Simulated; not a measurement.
```json
{"subject": "GdAl3Au, from a guessed structure to a relaxed one", "lattice_ang": [[-2.1246, 2.1246, 5.5399], [2.1246, -2.1246, 5.5399], [2.1246, 2.1246, -5.5399]], "atoms": [["Au", 0.6238, 0.6238, 1.0], ["Gd", 0.9913, 0.9913, 1.0], ["Al", 0.7533, 0.2533, 0.5], ["Al", 0.2533, 0.7533, 0.5], ["Al", 0.401, 0.401, 1.0]], "method": "DFT, PBE, plane-wave PAW, default files, scalar-relativistic, ferromagnetic start, cell and ions relaxed at zero pressure (and 1 further level or step)", "program": "unnamed code", "settings_of_one_run": "cutoff 420 eV, 9×9×9 k-mesh, Fermi-Dirac occupations, smearing width 0.05 eV, collinear spin, starting moments 0 7 0 0 0 μB", "cost": "2 runs, 2 min in all on 4 threads of Intel Xeon Platinum 8488C (Sapphire Rapids), shared host (the runs of this entry)", "notes": "The run is spin-polarised, with a total moment of 7.00 μB a cell (absolute 7.19). The f shell may be open and has no Hubbard U, so its place in energy and the volume are uncertain. Bands cross the Fermi level, so it is a metal or semimetal at this level. Spin-orbit coupling is left out, which can matter for elements this heavy.", "results": {"space_group_relaxed": "I4mm", "conventional_cell": "a = 4.249, b = 4.249, c = 11.080 Å; α = 90.0°, β = 90.0°, γ = 90.0°", "volume_per_atom": "20.01 Å³ (guess 20.68)", "total_moment": "7.00 μB in the cell of 5 atoms"}}
```

[Logs are printed without paths, hosts, clocks, repeated set-up lines and the standing remarks that a program may print on its own settings, such as how far it seeks lower states.]

[Hosts, paths, dates, database ids (printed as entryN), source tags and the programs' standing remarks are cut or masked in the printed files.]
